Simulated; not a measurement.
## NbB2/SiC/NbB2: current against voltage

Wanted: I(V) for NbB2/SiC/NbB2. Both electrodes are NbB2 AlB2(0001); the barrier is SiC wurtzite(0001) (whole bilayers). In the first transport cell, after relaxation, the nearest pair of electrode and barrier is B–Si at 3.03 Å, along the normal, too long for a bond, at the lower face and B–Si at 2.92 Å, at a slant, too long for a bond, at the upper one. A gap without bonds adds to the barrier. All share a net of side 3.11 Å, which strains the lower electrode by +0.0 % and the barrier by +0.7 %, against typed lattice constants near PBE's. The first steps treat the bulk electrodes alone.

Calculated with an electronic-structure code; PBE DFT, plane waves, PAW files, in the first sound run; inputs show where later runs differ.

## Step 1: The structure

Symmetry: P6/mmm, No. 191, hexagonal system. The conventional cell has a = 3.110 Å, b = 3.110 Å, c = 3.320 Å, α = 90.00°, β = 90.00°, γ = 120.00°. Nb has 12 B at 2.45 Å nearest. B has 3 B at 1.80 Å and 6 Nb at 2.45 Å nearest. Farther neighbours are not listed.

## Step 2: The strained electrode

The electrode is held to the junction's net and relaxed along the normal; its spacing is used for the ideal lead layers.

input.yaml

```yaml
crystal:
  lattice:
    - [3.11, 0.0, 0.0]
    - [-1.555, 2.6933390058, 0.0]
    - [0.0, 0.0, 3.32]
  atoms:
    - { symbol: Nb, position: [0.0, 0.0, 0.0] }
    - { symbol: B, position: [0.3333333333, 0.6666666667, 0.5] }
    - { symbol: B, position: [0.6666666667, 0.3333333333, 0.5] }
kpoints:
  mp_grid: { grid: [12, 12, 9] }
scf:
  occupations: { method: fermi_dirac, width: 0.1 }
  max_iter: 150
hamiltonian:
  xc: pbe
relax:
  f_tol: 0.01
  max_steps: 40
  cell: { fix: [a, b, angles] }
```

The run is started by

```sh
dft run input.yaml --threads 4 --pin off --max-ram 16384MiB --backend cpu --events-out ev --progress --plain --runs-dir out
```

Numbers of over 12 decimals in the logs are rounded to 6 here.

Log:

```text
Engine: dft, aarch64-unknown-linux-gnu
Pseudopotentials: kind: paw
Pseudopotential: Nb, paw, valence charge 13, recommended cutoff 420 eV (normal), Nb.paw
Pseudopotential: B, paw, valence charge 3, recommended cutoff 420 eV (normal), B.paw
Functional definition: PBE
  parameter kappa = 0.804
  parameter beta = 0.066725
  exchange = pbe_x(kappa = kappa, mu = beta*pi^2/3)
  correlation = pbe_c(beta = beta)
Crystal: 3 atoms, lattice volume = 27.809 Å³
Basis set: ecut = 420 eV, 551 PW (Γ), exchange–correlation on 48×48×48 points (8 copies of the dense FFT grid, shifted against one another)
Bands: 14, of which v1, the nominal top of the filled ones, is band 10 counted from 1 (9 counted from 0)
Symmetry: 24 space group operations
Space group: P6/mmm (ITA 191), of the structure as read, at distance tolerance 3.0e-5 Å
k-points: 95 of 1296
Non-local potential: Nb, projectors of the file, l = 0: 3, l = 1: 2, l = 2: 2, l = 3: 1
Non-local potential: B, projectors of the file, l = 0: 2, l = 1: 2, l = 2: 1
PAW form: soft (Blöchl's): semilocal exchange-correlation on the pseudo side does not see the compensation charge
PAW one-centre angular grid: Nb, 590 points (default); XC on 64 Gauss nodes
PAW one-centre angular grid: B, 110 points (default); XC on 64 Gauss nodes
Initial density: superposition of atomic densities (neutral atoms: chi_scale 0, normalization atom), corrected by the library's trained network
Initial wavefunctions: pseudopotential atomic-orbital guess
Functional: x = pbe(κ = 0.804, μ = 0.219515), c = pbe(β = 0.066725)
SCF iter   1: F=—  HF=-4866.324179 eV  |F-HF|=—  |Δ(HF+E_count)|=         —  Δρ=1.37e-3  dr2=2.77e-4  ethr=1.77e-3  ⟨swp⟩=5.2  Hψ=7071  notcnv=0
preconditioner: auto → none  [metal: Δε(μ)=0.024 eV  Ē_g=9.309 eV  σ=0.100 eV  W_gap=0.06  n_scr=8 (ndim 8)  ℏωp=23.4 eV  f_vac=0.000  D(μ)=1.06/eV (n_scr^D=8)  sad-step TF]
SCF iter   2: F=—  HF=-4866.323962 eV  |F-HF|=—  |Δ(HF+E_count)|=   2.17e-4  Δρ=7.97e-4  dr2=1.23e-4  ethr=1.46e-6  ⟨swp⟩=2.0  Hψ=2465  notcnv=0
SCF iter   3: F=—  HF=-4866.323971 eV  |F-HF|=—  |Δ(HF+E_count)|=   9.48e-6  Δρ=2.72e-4  dr2=1.28e-5  ethr=6.45e-7  ⟨swp⟩=2.0  Hψ=2147  notcnv=0
SCF iter   4: F=—  HF=-4866.323967 eV  |F-HF|=—  |Δ(HF+E_count)|=   4.09e-6  Δρ=8.94e-5  dr2=1.05e-6  ethr=6.72e-8  ⟨swp⟩=2.1  Hψ=2141  notcnv=0
SCF iter   5: F=—  HF=-4866.323967 eV  |F-HF|=—  |Δ(HF+E_count)|=   3.59e-7  Δρ=2.74e-5  dr2=1.24e-7  ethr=5.53e-9  ⟨swp⟩=2.0  Hψ=2240  notcnv=0
SCF iter   6: F=-4866.323967 eV  HF=-4866.323967 eV  |F-HF|=6.17e-9  |Δ(HF+E_count)|=   5.32e-8  Δρ=8.08e-6  dr2=8.79e-9  ethr=5.26e-10  ⟨swp⟩=4.0  Hψ=3890  notcnv=0
SCF 1 converged in 6 iterations: F = -4866.323967 eV  dr2 = 8.79e-9
  greatest PAW one-centre occupation: 0.998 electrons in one spin orbital (limit 2), on the Nb atom at site 0 (counted from 0), in its partial waves of l = 0
relax step   1: F+E_penalty+E_count = -4866.32396687 eV  Δ(F+E_penalty+E_count) = +0.000e0 eV  max|allowed force component| = 5.366e-16 eV/Å  Δτ_max = 0.0000 Å  P = +0.435 GPa  Ω = 27.809 Å³  fix = [a, b, alpha, beta, gamma]  reactions: a +0.001, b +0.001 GPa  (6 SCF iters, dr2 threshold 1.00e-7 eV, accepted)
Crystal: 3 atoms, lattice volume = 27.918 Å³
Initial density: handed on by an earlier stage of this run
Initial wavefunctions: those handed on with the density
iter 1 solved again at ethr=9.75e-7 eV; its pass at ethr=3.10e-3 eV (dr2=1.85e-4 eV) is discarded
SCF iter   1: F=—  HF=-4866.324181 eV  |F-HF|=—  |Δ(HF+E_count)|=         —  Δρ=6.07e-4  dr2=1.97e-4  ethr=9.75e-7  ⟨swp⟩=2.0  Hψ=8211  notcnv=0
preconditioner: auto → none  [metal: Δε(μ)=0.027 eV  Ē_g=9.274 eV  σ=0.100 eV  W_gap=0.07  n_scr=8 (ndim 8)  ℏωp=23.3 eV  f_vac=0.000  D(μ)=1.06/eV (n_scr^D=8)]
SCF iter   2: F=—  HF=-4866.324136 eV  |F-HF|=—  |Δ(HF+E_count)|=   4.55e-5  Δρ=2.38e-4  dr2=2.21e-5  ethr=9.75e-7  ⟨swp⟩=2.2  Hψ=1669  notcnv=0
SCF iter   3: F=—  HF=-4866.324130 eV  |F-HF|=—  |Δ(HF+E_count)|=   5.26e-6  Δρ=5.62e-5  dr2=7.37e-7  ethr=1.17e-7  ⟨swp⟩=2.1  Hψ=1594  notcnv=0
iter 4 did not close the SCF: its close was put off for the readings that it lacked (scf_convergence_deferred on its scf_iter line)
SCF iter   4: F=-4866.324130 eV  HF=-4866.324130 eV  |F-HF|=9.43e-10  |Δ(HF+E_count)|=   9.71e-8  Δρ=9.53e-6  dr2=1.16e-8  ethr=3.88e-9  ⟨swp⟩=2.2  Hψ=1816  notcnv=0
iter 5 did not close the SCF: its close was put off for the readings that it lacked (scf_convergence_deferred on its scf_iter line)
SCF iter   5: F=-4866.324130 eV  HF=-4866.324130 eV  |F-HF|=6.64e-11  |Δ(HF+E_count)|=   2.40e-9  Δρ=1.39e-6  dr2=2.86e-10  ethr=6.08e-11  ⟨swp⟩=2.3  Hψ=2168  notcnv=0
SCF iter   6: F=-4866.324130 eV  HF=-4866.324130 eV  |F-HF|=1.82e-12  |Δ(HF+E_count)|=  5.28e-11  Δρ=1.74e-7  dr2=5.84e-12  ethr=1.51e-12  ⟨swp⟩=1.0  Hψ=3663  notcnv=0
SCF 2 converged in 6 iterations: F = -4866.324130 eV  dr2 = 5.84e-12
relax step   2: F+E_penalty+E_count = -4866.32413019 eV  Δ(F+E_penalty+E_count) = -1.633e-4 eV  max|allowed force component| = 4.934e-17 eV/Å  Δτ_max = 0.0000 Å  P = -0.617 GPa  Ω = 27.918 Å³  energy of the carried Pulay correction = -1.349e-4 eV  fix = [a, b, alpha, beta, gamma]  reactions: a -0.717, b -0.717 GPa  (6 SCF iters, dr2 threshold 3.00e-7 eV, accepted)
Crystal: 3 atoms, lattice volume = 27.891 Å³
iter 1 solved again at ethr=5.80e-8 eV; its pass at ethr=3.10e-3 eV (dr2=1.10e-5 eV) is discarded
SCF iter   1: F=—  HF=-4866.324200 eV  |F-HF|=—  |Δ(HF+E_count)|=         —  Δρ=1.47e-4  dr2=1.15e-5  ethr=5.80e-8  ⟨swp⟩=2.0  Hψ=8103  notcnv=0
preconditioner: auto → none  [metal: Δε(μ)=0.025 eV  Ē_g=9.286 eV  σ=0.100 eV  W_gap=0.06  n_scr=8 (ndim 8)  ℏωp=23.3 eV  f_vac=0.000  D(μ)=1.06/eV (n_scr^D=8)]
SCF iter   2: F=—  HF=-4866.324197 eV  |F-HF|=—  |Δ(HF+E_count)|=   2.52e-6  Δρ=5.77e-5  dr2=1.29e-6  ethr=5.80e-8  ⟨swp⟩=2.2  Hψ=1659  notcnv=0
iter 3 did not close the SCF: its close was put off for the readings that it lacked (scf_convergence_deferred on its scf_iter line)
SCF iter   3: F=-4866.324197 eV  HF=-4866.324197 eV  |F-HF|=2.17e-8  |Δ(HF+E_count)|=   3.10e-7  Δρ=1.36e-5  dr2=4.36e-8  ethr=6.80e-9  ⟨swp⟩=2.1  Hψ=1592  notcnv=0
iter 4 did not close the SCF: its close was put off for the readings that it lacked (scf_convergence_deferred on its scf_iter line)
SCF iter   4: F=-4866.324197 eV  HF=-4866.324197 eV  |F-HF|=5.46e-11  |Δ(HF+E_count)|=   6.00e-9  Δρ=2.30e-6  dr2=6.72e-10  ethr=2.30e-10  ⟨swp⟩=2.2  Hψ=1816  notcnv=0
iter 5 did not close the SCF: its close was put off for the readings that it lacked (scf_convergence_deferred on its scf_iter line)
SCF iter   5: F=-4866.324197 eV  HF=-4866.324197 eV  |F-HF|=3.64e-12  |Δ(HF+E_count)|=  1.43e-10  Δρ=3.35e-7  dr2=1.69e-11  ethr=3.53e-12  ⟨swp⟩=2.3  Hψ=2185  notcnv=0
SCF iter   6: F=-4866.324197 eV  HF=-4866.324197 eV  |F-HF|=9.09e-13  |Δ(HF+E_count)|=  3.64e-12  Δρ=4.21e-8  dr2=3.63e-13  ethr=1.00e-12  ⟨swp⟩=1.0  Hψ=3040  notcnv=0
SCF 3 converged in 6 iterations: F = -4866.324197 eV  dr2 = 3.63e-13
relax step   3: F+E_penalty+E_count = -4866.32419712 eV  Δ(F+E_penalty+E_count) = -6.693e-5 eV  max|allowed force component| = 2.714e-16 eV/Å  Δτ_max = 0.0000 Å  P = -0.365 GPa  Ω = 27.891 Å³  energy of the carried Pulay correction = -1.023e-4 eV  fix = [a, b, alpha, beta, gamma]  reactions: a -0.545, b -0.545 GPa  (6 SCF iters, dr2 threshold 3.00e-7 eV, accepted)
Initial wavefunctions: pseudopotential atomic-orbital guess (no wavefunctions were taken with the density)
iter 1 solved again at ethr=2.17e-8 eV; its pass at ethr=3.10e-3 eV (dr2=4.12e-6 eV) is discarded
SCF iter   1: F=—  HF=-4866.324308 eV  |F-HF|=—  |Δ(HF+E_count)|=         —  Δρ=1.77e-5  dr2=4.20e-9  ethr=2.17e-8  ⟨swp⟩=3.0  Hψ=10644  notcnv=0
preconditioner: auto → none  [metal: Δε(μ)=0.026 eV  Ē_g=9.285 eV  σ=0.100 eV  W_gap=0.06  n_scr=8 (ndim 8)  ℏωp=23.3 eV  f_vac=0.000  D(μ)=1.06/eV (n_scr^D=8)]
SCF iter   2: F=—  HF=-4866.324308 eV  |F-HF|=—  |Δ(HF+E_count)|=   1.73e-7  Δρ=8.91e-6  dr2=1.04e-9  ethr=2.21e-11  ⟨swp⟩=2.1  Hψ=2200  notcnv=0
iter 3 did not close the SCF: its close was put off for the readings that it lacked (scf_convergence_deferred on its scf_iter line)
SCF iter   3: F=-4866.324308 eV  HF=-4866.324308 eV  |F-HF|=9.09e-12  |Δ(HF+E_count)|=   2.89e-8  Δρ=3.23e-7  dr2=2.45e-11  ethr=5.47e-12  ⟨swp⟩=2.0  Hψ=1871  notcnv=0
iter 4 did not close the SCF: its close was put off for the readings that it lacked (scf_convergence_deferred on its scf_iter line)
SCF iter   4: F=-4866.324308 eV  HF=-4866.324308 eV  |F-HF|=0.00e0  |Δ(HF+E_count)|=  9.09e-13  Δρ=6.40e-8  dr2=6.07e-13  ethr=1.00e-12  ⟨swp⟩=1.0  Hψ=1330  notcnv=0
iter 5 did not close the SCF: its close was put off for the readings that it lacked (scf_convergence_deferred on its scf_iter line)
SCF iter   5: F=-4866.324308 eV  HF=-4866.324308 eV  |F-HF|=1.82e-12  |Δ(HF+E_count)|=  9.09e-13  Δρ=2.50e-8  dr2=3.66e-14  ethr=1.00e-12  ⟨swp⟩=1.0  Hψ=1330  notcnv=0
iter 6 did not close the SCF: its close was put off for the readings that it lacked (scf_convergence_deferred on its scf_iter line)
SCF iter   6: F=-4866.324308 eV  HF=-4866.324308 eV  |F-HF|=9.09e-13  |Δ(HF+E_count)|=  1.82e-12  Δρ=7.68e-9  dr2=5.19e-15  ethr=1.00e-12  ⟨swp⟩=1.0  Hψ=1330  notcnv=0
SCF iter   7: F=-4866.324308 eV  HF=-4866.324308 eV  |F-HF|=9.09e-13  |Δ(HF+E_count)|=  1.82e-12  Δρ=1.81e-9  dr2=2.70e-16  ethr=1.00e-12  ⟨swp⟩=2.0  Hψ=3773  notcnv=0
SCF 4 converged in 7 iterations: F = -4866.324308 eV  dr2 = 2.70e-16
relax step   4: F+E_penalty+E_count = -4866.32430767 eV  Δ(F+E_penalty+E_count) = -1.105e-4 eV  max|allowed force component| = 2.652e-16 eV/Å  Δτ_max = 0.0000 Å  P = -0.360 GPa  Ω = 27.891 Å³  fix = [a, b, alpha, beta, gamma]  reactions: a -0.542, b -0.542 GPa  stress off target by 5.64e-3 GPa on what of the cell is left free  SCF on the basis re-selected at this cell (its energy is not comparable with the rows above)  (7 SCF iters)
basis re-selected at this cell: Δ(F+E_penalty+E_count) = -1.105e-4 eV, ΔP = +0.005 GPa vs the last step (what re-selecting the basis moved, of the pressure what is left beyond the Pulay correction that the steps carried, after the strain that the cell walked since its last selection, with what the two solves' SCF thresholds leave and, on support functions, any second-order correction that the steps lacked; it is no m [...]
SCF converged after 7 iterations
Free energy (F): -4866.324308 eV
Harris-Foulkes:  -4866.324308 eV  (|F-HF|=9.09e-13)
Internal energy: -4866.290566 eV  (E = F + TS)
E sigma→0 (E₀):  -4866.307437 eV
Entropy (-TS):   -0.033742 eV (-11.247 meV/atom)
Fermi energy:    18.310920 eV
--- Per-component energies (eV) ---
  E_band       = -21.804333
  E_kinetic    = 496.840556
  E_local      = -712.526110  (includes V_loc(G=0)·N_el)
  E_nonlocal   = 140.497190
  E_hartree    = 229.288944
  E_xc         = -242.436182
  E_vxc        = -292.846198  (∫ρ·V_xc dr)
  E_paw        = -3230.285917  (= ΣΔE_a)
  E_vpaw       = -112.347661  (= ΣTr[D̂ρ^β])
  E_aug_tail   = 0.000003  (compensation charges beyond the density's cutoff)
  E_ewald      = -1547.669049
  E_smearing   = -0.033742  (= −TS)
  E_closure    = 0.000000  (closes the sum)
  Σ components = -4866.324308   (vs F -4866.324308, Δ=0.00e0)
--- Forces (eV/Å), atoms counted from 1 ---
  atom   1  Nb    -0.00000000     0.00000000     0.00000000
  atom   2  B     -0.00000000    -0.00000000    -0.00000000
  atom   3  B      0.00000000     0.00000000     0.00000000
  max |Σ_I F_I| component: 3.70e-17 eV/Å
--- Stress (GPa, compression-positive) ---
       -0.542257       0.000000       0.000000
       -0.000000      -0.542257      -0.000000
        0.000000      -0.000000       0.005635
  P = ⅓ Tr σ = -0.3596 GPa (-3.596 kbar)
--- Relaxed structure (3 steps of the walk, 3 accepted, 1 SCFs on fresh bases) ---
  F+E_penalty+E_count = -4866.32430767 eV   max|allowed force component| = 2.652e-16 eV/Å   (the final SCF, on the basis selected at the relaxed cell)
  cell:  # Å, volume = 27.8915 Å³
    - [3.110000, 0, 0.0]
    - [-1.555000, 2.693339, 0.0]
    - [0.0, 0.0, 3.329814]
  atoms:
    - { symbol: Nb, position: [0, 0, 0.0] }
    - { symbol: B, position: [0.333333, 0.666667, 0.500000] }
    - { symbol: B, position: [0.666667, 0.333333, 0.500000] }
```

The job ended after 2.4 s (4 threads of Arm Neoverse V1, shared host; peak memory 0.35 GiB; 8.4 s of CPU time).

The steps of the relaxation:

```
step  energy less that of the first step (eV)  largest force component (eV/Å)  pressure (GPa)  volume (Å³)
   1                                   0.0000                          0.0000            0.43        27.81
   2                                  -0.0002                          0.0000           -0.62        27.92
   3                                  -0.0002                          0.0000           -0.36        27.89
  4*                                  -0.0003                          0.0000           -0.36        27.89
```

Relaxation steps marked * repeat the geometry before them on a plane-wave basis chosen anew for their cell, so energy and pressure can jump there.

The run keeps the 24 symmetry operations that it works with, so distortions that break them were not tested.

```
conventional cell, symmetrised  before  after  change
                         a (Å)   3.110  3.110  +0.0 %
                         b (Å)   3.110  3.110  +0.0 %
                         c (Å)   3.320  3.330  +0.3 %
              volume (Å³/atom)    9.27   9.30  +0.3 %
```

Final coordinates:

```
Nb B
1.0
     3.11000    0.00000    0.00000
    -1.55500    2.69334    0.00000
     0.00000    0.00000    3.32981
Nb B
1 2
Cartesian
  0.0000 0.0000 0.0000
  0.0000 1.7956 1.6649
  1.5550 0.8978 1.6649
```

This step gave:

```
free energy  : -4866.3243 eV
Fermi energy : 18.31 eV
pressure     : -0.3596 GPa
```

The cell grew by 0.3 % in volume.

[end of part 1 of 5]

[Logs are printed without paths, hosts, clocks, repeated set-up lines and the standing remarks that a program may print on its own settings, such as how far it seeks lower states.]

[Hosts, paths, dates, database ids (printed as entryN), source tags and the programs' standing remarks are cut or masked in the printed files.]
